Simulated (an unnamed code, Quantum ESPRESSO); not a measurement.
# blue phosphorene, 3×3 cell, one P replaced by O: simulated STM images, part 5 of 5

Wanted: constant-height and constant-current maps of blue phosphorene, 3×3 cell, one P replaced by O.

Quantum ESPRESSO 7.5; plane-wave DFT, LDA, GBRV ultrasoft pseudopotentials; geometry and cross-check by the unnamed code with PAW datasets.

So far. Step 2 (Geometry from the unnamed code): The relaxation lowers the energy by 59 meV an atom. Step 4 (Electrostatic potential): The vacuum is flat to 0.9 meV/Å, so its level is well defined. Inside the slab the curve depends on the local part of the pseudopotentials; only the vacuum level has a meaning of its own.

## 10. SCF with pw.x, with conv_thr = 1e-06

How much does a setting matter? One run is repeated with a change.

Level of this step: plane-wave DFT, LDA, GBRV ultrasoft pseudopotentials (Quantum ESPRESSO 7.5).

File scf.w0.in:

```
&control
  prefix = 'scf.w0'
  outdir = './out'
  pseudo_dir = './pseudo'
  calculation = 'scf'
  tprnfor = .true.
/
&system
  ibrav = 0
  nat = 18
  ntyp = 2
  ecutwfc = 40
  ecutrho = 200
  occupations = 'smearing'
  smearing = 'gaussian'
  degauss = 0.01
  nspin = 2
  starting_magnetization(2) = 0.17
/
&electrons
  conv_thr = 1e-06
  mixing_beta = 0.4
  electron_maxstep = 120
  mixing_mode = 'local-TF'
/
ATOMIC_SPECIES
  P   30.9738  p_lda_v1.5.uspp.F.UPF
  O   15.9990  o_lda_v1.2.uspp.F.UPF
CELL_PARAMETERS angstrom
  9.83999999997756 0.00000000000000 0.00000000000000
  -4.91999999998878 8.52168997321944 0.00000000000000
  0.00000000000000 0.00000000000000 16.24000000000000
ATOMIC_POSITIONS crystal
  P   0.220445688849 0.112887644485 0.459545929820
  P   0.220445688849 0.440891377697 0.459545929820
  P   0.226653114512 0.779993223923 0.467083726453
  P   0.553340109411 0.106680218821 0.467083726453
  P   0.557033378769 0.445183356051 0.464268542629
  P   0.553340109411 0.779993223923 0.467083726453
  P   0.892441955636 0.112887644485 0.459545929820
  P   0.888149977282 0.445183356051 0.464268542629
  P   0.888149977282 0.776299954564 0.464268542629
  O   0.111111111111 0.222222222222 0.499259043511
  P   0.110606128453 0.547477268866 0.540017643276
  P   0.110606128453 0.896462192920 0.540017643276
  P   0.436871140414 0.222727204881 0.540017643276
  P   0.436871140414 0.547477268866 0.540017643276
  P   0.444444444444 0.888888888889 0.546140046852
  P   0.785856064467 0.222727204881 0.540017643276
  P   0.777777777778 0.555555555556 0.541800453280
  P   0.785856064467 0.896462192920 0.540017643276
K_POINTS automatic
  3 3 1 0 0 0
```

Started as:

```console
$ OMP_NUM_THREADS=1 mpirun -n 4 pw.x -nk 1 -in scf.w0.in > scf.w0.out
```

Log:

```text
[banner, memory and clock lines left out]
Program PWSCF v.7.5 starts
[citation notice left out]

[...]
Message from routine setup:
[...]
bravais-lattice index     =            0
     lattice parameter (alat)  =      18.5949  a.u.
     unit-cell volume          =    9189.7449 (a.u.)^3
     number of atoms/cell      =           18
     number of atomic types    =            2
     number of electrons       =        91.00
     number of Kohn-Sham states=           55
     kinetic-energy cutoff     =      40.0000  Ry
     charge density cutoff     =     200.0000  Ry
     scf convergence threshold =      1.0E-06
     mixing beta               =       0.4000
     number of iterations used =            8  local-TF  mixing
     Exchange-correlation= SLA  PZ   NOGX NOGC
                           (   1   1   0   0   0   0   0)

[...]
PseudoPot. # 1 for P  read from file:
     ./pseudo/p_lda_v1.5.uspp.F.UPF
     Pseudo is Ultrasoft + core correction, Zval =  5.0
     Generated by new atomic code, or converted to UPF format
     Using radial grid of  903 points,  6 beta functions with:
                l(1) =   0
                l(2) =   0
                l(3) =   1
                l(4) =   1
                l(5) =   2
                l(6) =   2
     Q(r) pseudized with  8 coefficients,  rinner =    1.300   1.300   1.300
                                                       1.300   1.300

     PseudoPot. # 2 for O  read from file:
     ./pseudo/o_lda_v1.2.uspp.F.UPF
     Pseudo is Ultrasoft + core correction, Zval =  6.0
     Generated by new atomic code, or converted to UPF format
     Using radial grid of  737 points,  5 beta functions with:
                l(1) =   0
                l(2) =   0
                l(3) =   1
                l(4) =   1
                l(5) =   2
     Q(r) pseudized with  8 coefficients,  rinner =    0.900   0.900   0.900
                                                       0.900   0.900

     atomic species   valence    mass     pseudopotential
     P                 5.00    30.97380     P ( 1.00)
     O                 6.00    15.99900     O ( 1.00)

     Starting magnetic structure
     atomic species   magnetization
     P               0.000
     O               0.170

      6 Sym. Ops. (no inversion) found ( 4 have fractional translation)

[...]
number of k points=     3  Gaussian smearing, width (Ry)=  0.0100
[...]
Dense  grid:   438871 G-vectors     FFT dimensions: (  90,  90, 144)

     Smooth grid:   314151 G-vectors     FFT dimensions: (  75,  75, 125)

     Generating pointlists ...
     new r_m :   0.0827 (alat units)  1.5371 (a.u.) for type    1
     new r_m :   0.0827 (alat units)  1.5371 (a.u.) for type    2

     Initial potential from superposition of free atoms

     starting charge      90.9975, renormalised to      91.0000

     negative rho (up, down):  3.090E-04 2.967E-04
     Starting wfcs are   72 randomized atomic wfcs

     Self-consistent Calculation

     iteration #  1     ecut=    40.00 Ry     beta= 0.40
     Davidson diagonalization with overlap
     ethr =  1.00E-02,  avg # of iterations =  2.5

     Threshold (ethr) on eigenvalues was too large:
     Diagonalizing with lowered threshold

     Davidson diagonalization with overlap
     ethr =  5.60E-04,  avg # of iterations =  3.3

     negative rho (up, down):  3.836E-05 3.618E-05

     total energy              =    -296.52128372 Ry
     estimated scf accuracy    <       0.49725591 Ry

     total magnetization       =     0.32 Bohr mag/cell
     absolute magnetization    =     0.40 Bohr mag/cell

     iteration #  2     ecut=    40.00 Ry     beta= 0.40
[...]
negative rho (up, down):  1.450E-06 1.137E-06

[...]
total energy              =    -296.49277767 Ry
     estimated scf accuracy    <       0.17938972 Ry

     total magnetization       =     0.27 Bohr mag/cell
     absolute magnetization    =     0.32 Bohr mag/cell

     iteration #  3     ecut=    40.00 Ry     beta= 0.40
[...]
negative rho (up, down):  2.095E-08 2.137E-08

[...]
total energy              =    -296.50085234 Ry
     estimated scf accuracy    <       0.03074019 Ry

     total magnetization       =     0.16 Bohr mag/cell
     absolute magnetization    =     0.20 Bohr mag/cell

     iteration #  4     ecut=    40.00 Ry     beta= 0.40
[...]
total energy              =    -296.50587266 Ry
     estimated scf accuracy    <       0.00296137 Ry

     total magnetization       =     0.07 Bohr mag/cell
     absolute magnetization    =     0.10 Bohr mag/cell

     iteration #  5     ecut=    40.00 Ry     beta= 0.40
[...]
c_bands:  1 eigenvalues not converged
     c_bands:  1 eigenvalues not converged
[...]
total energy              =    -296.50643748 Ry
     estimated scf accuracy    <       0.00165635 Ry

     total magnetization       =     0.05 Bohr mag/cell
     absolute magnetization    =     0.06 Bohr mag/cell

     iteration #  6     ecut=    40.00 Ry     beta= 0.40
[...]
total energy              =    -296.50654569 Ry
     estimated scf accuracy    <       0.00064939 Ry

     total magnetization       =     0.03 Bohr mag/cell
     absolute magnetization    =     0.04 Bohr mag/cell

[...]
iteration # 11     ecut=    40.00 Ry     beta= 0.40
[...]
negative rho (up, down):  4.083E-04 4.083E-04

[...]
total energy              =    -296.50694331 Ry
     estimated scf accuracy    <       0.00000339 Ry

     total magnetization       =    -0.00 Bohr mag/cell
     absolute magnetization    =     0.01 Bohr mag/cell

     iteration # 12     ecut=    40.00 Ry     beta= 0.40
[...]
negative rho (up, down):  6.924E-04 6.924E-04

[...]
total energy              =    -296.50694517 Ry
     estimated scf accuracy    <       0.00000311 Ry

     total magnetization       =    -0.00 Bohr mag/cell
     absolute magnetization    =     0.00 Bohr mag/cell

     iteration # 13     ecut=    40.00 Ry     beta= 0.40
[...]
negative rho (up, down):  6.953E-04 6.953E-04

[...]
total energy              =    -296.50694596 Ry
     estimated scf accuracy    <       0.00000150 Ry

     total magnetization       =    -0.00 Bohr mag/cell
     absolute magnetization    =     0.00 Bohr mag/cell

     iteration # 14     ecut=    40.00 Ry     beta= 0.40
[...]
negative rho (up, down):  7.207E-04 7.207E-04

     Magnetic moment per site  (integrated on atomic sphere of radius R)
     atom   1 (R=0.083)  charge=  1.7710  magn= -0.0001
     atom   2 (R=0.083)  charge=  1.7710  magn= -0.0001
     atom   3 (R=0.083)  charge=  1.8000  magn= -0.0000
     atom   4 (R=0.083)  charge=  1.8000  magn= -0.0000
     atom   5 (R=0.083)  charge=  1.8154  magn= -0.0000
     atom   6 (R=0.083)  charge=  1.8000  magn= -0.0000
     atom   7 (R=0.083)  charge=  1.7710  magn= -0.0001
     atom   8 (R=0.083)  charge=  1.8154  magn= -0.0000
     atom   9 (R=0.083)  charge=  1.8154  magn= -0.0000
     atom  10 (R=0.083)  charge=  5.2959  magn=  0.0000
     atom  11 (R=0.083)  charge=  1.8072  magn=  0.0000
     atom  12 (R=0.083)  charge=  1.8072  magn=  0.0000
     atom  13 (R=0.083)  charge=  1.8072  magn=  0.0000
     atom  14 (R=0.083)  charge=  1.8072  magn=  0.0000
     atom  15 (R=0.083)  charge=  1.8159  magn=  0.0000
     atom  16 (R=0.083)  charge=  1.8072  magn=  0.0000
     atom  17 (R=0.083)  charge=  1.8130  magn=  0.0000
     atom  18 (R=0.083)  charge=  1.8072  magn=  0.0000

[...]
End of self-consistent calculation

 ------ SPIN UP ------------

          k = 0.0000 0.0000 0.0000 ( 39331 PWs)   bands (ev):

   -22.4063 -17.0868 -15.7527 -15.7527 -15.6733 -15.5002 -15.5002 -14.1295
   -13.0283 -13.0283 -12.8446 -11.2636 -10.8314 -10.8314 -10.3354 -10.3188
   -10.3188  -9.7360  -8.9256  -8.9256  -7.9586  -7.5152  -7.5152  -7.3937
    -7.2870  -7.2870  -6.6254  -6.6254  -5.7619  -5.2500  -5.1719  -5.1719
    -5.0816  -4.9346  -4.9346  -4.9172  -4.0363  -3.7908  -3.7908  -3.7532
    -3.6200  -3.6200  -3.6071  -3.4859  -3.4859  -3.0712  -1.4312  -1.4312
    -1.3695  -1.3695  -1.2767  -1.0681  -1.0681  -0.3069   0.1501

          k = 0.0000 0.3849 0.0000 ( 39272 PWs)   bands (ev):

   -22.4061 -16.9619 -16.3815 -16.0065 -15.6159 -14.9159 -14.6996 -14.3351
   -13.9521 -12.7753 -12.1225 -12.0730 -11.4798 -11.3198 -10.1749  -9.9695
    -9.6650  -9.4823  -8.6843  -8.4661  -7.7481  -7.4646  -7.4495  -7.1334
    -7.0781  -6.8777  -6.5977  -6.5387  -6.1369  -6.0450  -5.9401  -5.8181
    -5.6372  -5.1331  -4.8722  -4.7878  -4.3861  -4.3342  -4.0577  -4.0320
    -3.8730  -3.6040  -3.4891  -3.3394  -3.3263  -2.4375  -1.3336  -0.8764
    -0.6845  -0.6370  -0.5571  -0.5286  -0.3606  -0.2915   0.1507

[...]
the Fermi energy is    -2.4174 ev

!    total energy              =    -296.50694614 Ry
     estimated scf accuracy    <       0.00000006 Ry
     smearing contrib. (-TS)   =      -0.00367890 Ry
     internal energy E=F+TS    =    -296.50326724 Ry

     The total energy is F=E-TS. E is the sum of the following terms:
     one-electron contribution =   -1169.03818068 Ry
     hartree contribution      =     598.59869655 Ry
     xc contribution           =    -106.69377688 Ry
     ewald contribution        =     380.62999377 Ry

     total magnetization       =    -0.00 Bohr mag/cell
     absolute magnetization    =     0.00 Bohr mag/cell

     convergence has been achieved in  14 iterations

     negative rho (up, down):  7.207E-04 7.207E-04

     Forces acting on atoms (cartesian axes, Ry/au):

     atom    1 type  1   force =    -0.00491772    0.00283925    0.01095989
     atom    2 type  1   force =    -0.00000000   -0.00567850    0.01095989
     atom    3 type  1   force =     0.00087243    0.00050370    0.00877416
     atom    4 type  1   force =     0.00000000   -0.00100739    0.00877416
     atom    5 type  1   force =    -0.00014056   -0.00008115    0.00975682
     atom    6 type  1   force =    -0.00087243    0.00050370    0.00877416
     atom    7 type  1   force =     0.00491772    0.00283925    0.01095989
     atom    8 type  1   force =     0.00014056   -0.00008115    0.00975682
     atom    9 type  1   force =    -0.00000000    0.00016230    0.00975682
     atom   10 type  2   force =     0.00000000   -0.00000000   -0.00916889
     atom   11 type  1   force =    -0.00053484    0.00002633   -0.00972755
     atom   12 type  1   force =    -0.00024462   -0.00047635   -0.00972755
     atom   13 type  1   force =     0.00029022    0.00045002   -0.00972755
     atom   14 type  1   force =     0.00053484    0.00002633   -0.00972755
     atom   15 type  1   force =     0.00000000    0.00000000   -0.01078175
     atom   16 type  1   force =    -0.00029022    0.00045002   -0.00972755
     atom   17 type  1   force =     0.00000000    0.00000000   -0.01015668
     atom   18 type  1   force =     0.00024462   -0.00047635   -0.00972755

     Total force =     0.043008     Total SCF correction =     0.000322

[...]
```

Hardware: 4 MPI ranks of Arm Neoverse V2, shared host.

Beside the run it was changed from:

```tsv
quantity	this run	unchanged run	difference
free energy (eV)	-4034.183	-4034.183	0
SCF iterations	14	14
```

The free energy moves by +0 meV an atom.

## 11. Summary of results

| Quantity | Value |
| --- | --- |
| corrugation, -1 to 0 eV, current set at 3.5 Å | 0.99 Å |
| corrugation, 0 to 1 eV, current set at 2.5 Å | 0.80 Å |
| corrugation, 0 to 1 eV, current set at 3.5 Å | 0.72 Å |
| corrugation, -0.4 to 0.4 eV, current set at 2.5 Å | 1.40 Å |

**Reading.** The largest range of heights, 1.40 Å, belongs to the window -0.4 to 0.4 eV. For filled states (-1 to 0 eV) the brightest point lies 0.1 Å, in the plane, from a top P atom, and the map's contrast (largest over least) is 17. For empty states (0 to 1 eV) the brightest point lies 1.5 Å, in the plane, from a lower P atom (1.4 Å under the top plane), and the map's contrast (largest over least) is 6.6. Corrugations from the two codes differ by at most 1.43 Å; the cause was not traced. The unnamed code ran under PBE. The images are Tersoff-Hamann maps for an s-wave tip at heights below those of a real microscope, with no tip-induced band bending.

[Logs are printed without paths, hosts, clocks, repeated set-up lines and the standing remarks that a program may print on its own settings, such as how far it seeks lower states.]

[Hosts, paths, dates, database ids (printed as entryN), source tags and the programs' standing remarks are cut or masked in the printed files.]

[Maps of the electrostatic potential energy from the unnamed code leave out the sawtooth potential of an applied field or a dipole correction, so their vacuum need not be flat; planar profiles and work functions include it.]
